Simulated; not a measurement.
# One crystal, many levels of theory: Ga2S3 (alpha (ferroelectric) quintuple layer), part 2 of 2

Aim: the gap of Ga2S3 (alpha (ferroelectric) quintuple layer) at several levels of theory on one structure, with the time that each takes.

Density functionals, hybrids and G0W0, plane waves, PAW. Known limits of the many-body steps: not at the basis limit; coarse mesh for a sheet; no spin-orbit coupling.

So far. Step 5 (HSE06 on the 6×6×1 mesh): The gap stands +0.95 eV against PBE. Step 6 (PBE0 on the 6×6×1 mesh): The gap stands +1.63 eV against PBE.

In doubt: masses and optical values from hybrid runs of this build are listed as unsure (step 8), which bears on the screening that GW takes from such a start.

## (7) G0W0@PBE, 6×6×1 mesh, 480 empty bands, screening to 65 eV, PAW set soft_1 files

G0W0 replaces the xc potential by the self-energy, built once from these orbitals. Only a window of levels is corrected, while the sums run over the empty bands that the input names. This step takes PAW set soft_1 files.

This step: G0W0 on PBE, plane waves, PAW; PAW set soft_1.

The input, input.yaml:

```yaml
crystal:
  lattice:
    - [3.6458057, 0.0, 0.0]
    - [-1.82290285, 3.1573603534, 0.0]
    - [0.0, 0.0, 35.1]
  atoms:
    - { symbol: S, position: [0.0, 0.0, 0.5847783428] }
    - { symbol: Ga, position: [0.3333333333, 0.6666666667, 0.5548184617] }
    - { symbol: S, position: [0.3333333333, 0.6666666667, 0.4916661319] }
    - { symbol: Ga, position: [0.6666666667, 0.3333333333, 0.4476090537] }
    - { symbol: S, position: [0.0, 0.0, 0.4152216572] }
  periodic: [true, true, false]
kpoints:
  mp_grid: { grid: [6, 6, 1] }
hamiltonian:
  xc: pbe
  pseudopotentials: { kind: paw, paw: { folder: soft_1 } }
scf:
  occupations: { method: fixed }
  convergence: { dr2_threshold: 1.0e-10 }
gw:
  n_empty_bands: 480
  ecut_chi: 65.0
  qp_bands: [v2, c2]
  qp_kpoints: band_edges
  screening: { model: contour_deformation }
```

Launch:

```
$ dft run input.yaml --threads 4 --pin off --max-ram 17510MiB --backend cpu --events-out ev --progress --plain --runs-dir out
```

Numbers of over 12 decimals in the logs are rounded to 6 here.

Log:

```text
[...]
Crystal: 5 atoms, lattice volume = 404.040 Å³
Basis set: ecut = 420 eV, 7797 PW (Γ)
Bands: 27, of which v1, the nominal top of the filled ones, is band 22 counted from 1 (21 counted from 0)
Symmetry: 6 space group operations
[...]
k-points: 7 of 36 (time reversal used)
[...]
1    24     -2.7255    -9.9722    -3.6864   -14.5237  0.7643    -1.8420    -1.8604  root
[...]
6    21     -7.9701   -18.1620     2.3729   -15.1752  0.7232    -8.5979    -8.5840  root
     6    22     -6.4649   -17.9200     2.3550   -14.9534  0.7289    -7.0867    -7.0765  root
     6    23     -3.5365    -8.9273    -3.3718   -13.0043  0.7727    -2.8217    -2.8313  root
     6    24     -2.8323   -10.2003    -3.7727   -14.9613  0.7602    -1.8177    -1.8439  root
[key lines of the parts left out:]
SCF converged after 14 iterations
Free energy (F): -10275.242010 eV
Fermi energy:    -6.120447 eV
```

Wall time 5.7 min (4 threads of Arm Neoverse V2, shared host); peak memory 5.1 GiB.

This step gave:

```
bands summed                                 : 502
plane waves in the screening matrix          : 521
G0W0 gap on the mesh                         : 3.015 eV
k of the valence top                         : 0, 0.1667, 0
k of the conduction bottom                   : 0, 0, 0
starting gap on the mesh                     : 1.646 eV
least direct G0W0 gap on the computed points : 3.237 eV
```

The gap on the mesh goes from 1.65 eV to 3.02 eV, a correction of +1.37 eV. Between the two edge states, bare exchange in place of the xc potential would open the gap by 6.71 eV, and correlation takes back 5.34 eV.

## (8) G0W0@HSE06, 6×6×1 mesh, 223 empty bands, screening to 39 eV, PAW set soft_1 files

One-shot GW remembers its start. Another functional's orbitals and levels show by how much. Bands and cutoff are not those of the step before, so part of the change comes from them.

This step: G0W0 on HSE06, plane waves, PAW; PAW set soft_1.

input.yaml: that of step 7 with these lines changed.

```diff
@@ -15,3 +15,3 @@
 hamiltonian:
-  xc: pbe
+  xc: hse06
   pseudopotentials: { kind: paw, paw: { folder: soft_1 } }
@@ -19,6 +19,5 @@
   occupations: { method: fixed }
-  convergence: { dr2_threshold: 1.0e-10 }
 gw:
-  n_empty_bands: 480
-  ecut_chi: 65.0
+  n_empty_bands: 223
+  ecut_chi: 39.0
   qp_bands: [v2, c2]
```

Log:

```text
[...]
Crystal: 5 atoms, lattice volume = 404.040 Å³
Basis set: ecut = 420 eV, 7797 PW (Γ)
Bands: 27, of which v1, the nominal top of the filled ones, is band 22 counted from 1 (21 counted from 0)
Symmetry: 6 space group operations
[...]
k-points: 7 of 36 (time reversal used)
[...]
1    23     -3.2019   -10.0556    -3.1042   -14.1683  0.8087    -2.1800    -2.1933  root
     1    24     -2.2863    -9.2981    -3.2348   -13.4682  0.8067    -1.3383    -1.3509  root
[...]
6    21     -8.7005   -18.1166     2.2825   -15.7753  0.7729    -8.7593    -8.7592  root
     6    22     -7.1480   -17.9421     2.3177   -15.5841  0.7754    -7.1884    -7.1884  root
     6    23     -3.2565    -8.2974    -3.0155   -12.1182  0.8119    -2.4433    -2.4511  root
     6    24     -2.3958    -9.7269    -3.2613   -14.0442  0.8027    -1.3227    -1.3399  root
[key lines of the parts left out:]
Free energy (F): -10277.978494 eV
Fermi energy:    -6.760363 eV
```

The job ended after 5.5 min (4 threads; peak memory 5.6 GiB).

This step gave:

* bands summed: 245
* plane waves in the screening matrix: 197
* G0W0 gap on the mesh: 3.468 eV
* k of the valence top: 0, 0.1667, 0
* k of the conduction bottom: 0, 0, 0
* starting gap on the mesh: 2.600 eV
* least direct G0W0 gap on the computed points: 3.715 eV

Against the run with 6×6×1 mesh, 480 empty bands, screening to 65 eV, PAW set soft_1 files on PBE, the gap moves by +0.45 eV, while the start moved by +0.95 eV.

## (9) Gap and cost by level

Times are wall times on 4 threads of Arm Neoverse V2, shared host, good to a factor of about two. G0W0 rows are gaps on the mesh, lowered by the amount that the mesh misses the start's edges, a rough step that assumes the same correction there, and left as they are where G0W0 moved an edge. Each GW time includes its own self-consistent start, and the row with a band path holds that path's cost.

```csv
level,mesh,"empty bands, cutoff",gap (eV),least direct gap (eV),time
PBE,6×6×1,-,1.65,1.84,7 s
PBE+SOC,9×9×1,-,1.65,1.81,62 s
r2SCAN,9×9×1,-,2.11,2.32,12 s
HSE06,6×6×1,-,2.60,2.82,1.8 min
PBE0,6×6×1,-,3.28,3.50,1.7 min
G0W0@PBE,6×6×1,"480, 65 eV",3.02,-,5.7 min
G0W0@HSE06,6×6×1,"223, 39 eV",3.47,-,5.5 min
```

## (10) What came out

- PBE: 1.65 eV
- PBE+SOC: 1.65 eV
- r2SCAN: 2.11 eV
- HSE06: 2.60 eV
- PBE0: 3.28 eV
- G0W0@PBE: 3.02 eV (502 bands)
- G0W0@HSE06: 3.47 eV (245 bands)
- how G0W0 is read: gap on the mesh, lowered by the amount that the mesh misses the start's edges, a rough step that assumes the same correction there
- known limits: not at the basis limit; coarse mesh for a sheet; no spin-orbit coupling

No functional comes within 0.25 eV of G0W0@PBE. Of the functionals, PBE0 lies nearest G0W0@PBE (+0.26 eV), at 0.30 times its time. The G0W0 values span 0.45 eV over their starting points, which themselves span 0.95 eV; the highest and lowest are at different counts of bands, so the spread is not like for like. PBE0 lies 0.68 eV above HSE06, from the long-range exchange that HSE06 screens away. Spin-orbit coupling changes the gap by about a hundredth of an eV at most, on unlike meshes. The G0W0 rows differ in bands and cutoff, so their differences hold a basis part of either sign. Bands and cutoff are finite, so the gap is not at the basis limit. The miss can reach some tenths of an eV and take either sign; the mesh is an error of its own. Mesh or cutoff lie under what a gap needs, so these runs test behaviour and cost; their gaps are not to be quoted. The mesh in the plane is coarse for a sheet; gap and any exciton binding can still move on denser ones.

[Paths, hosts, dates, memory and timing lines, banners, echoed tables and standing remarks are left out of the program output.]

[Logs are printed without paths, hosts, clocks, repeated set-up lines and the standing remarks that a program may print on its own settings, such as how far it seeks lower states.]

[Runs of the session that timed out or met a known fault of the program may be left out.]

[Cells called generated may have been cut or substituted from an entry of the Crystallography Open Database or the Materials Project.]

[Hosts, paths, dates, database ids (printed as entryN), source tags and the programs' standing remarks are cut or masked in the printed files.]
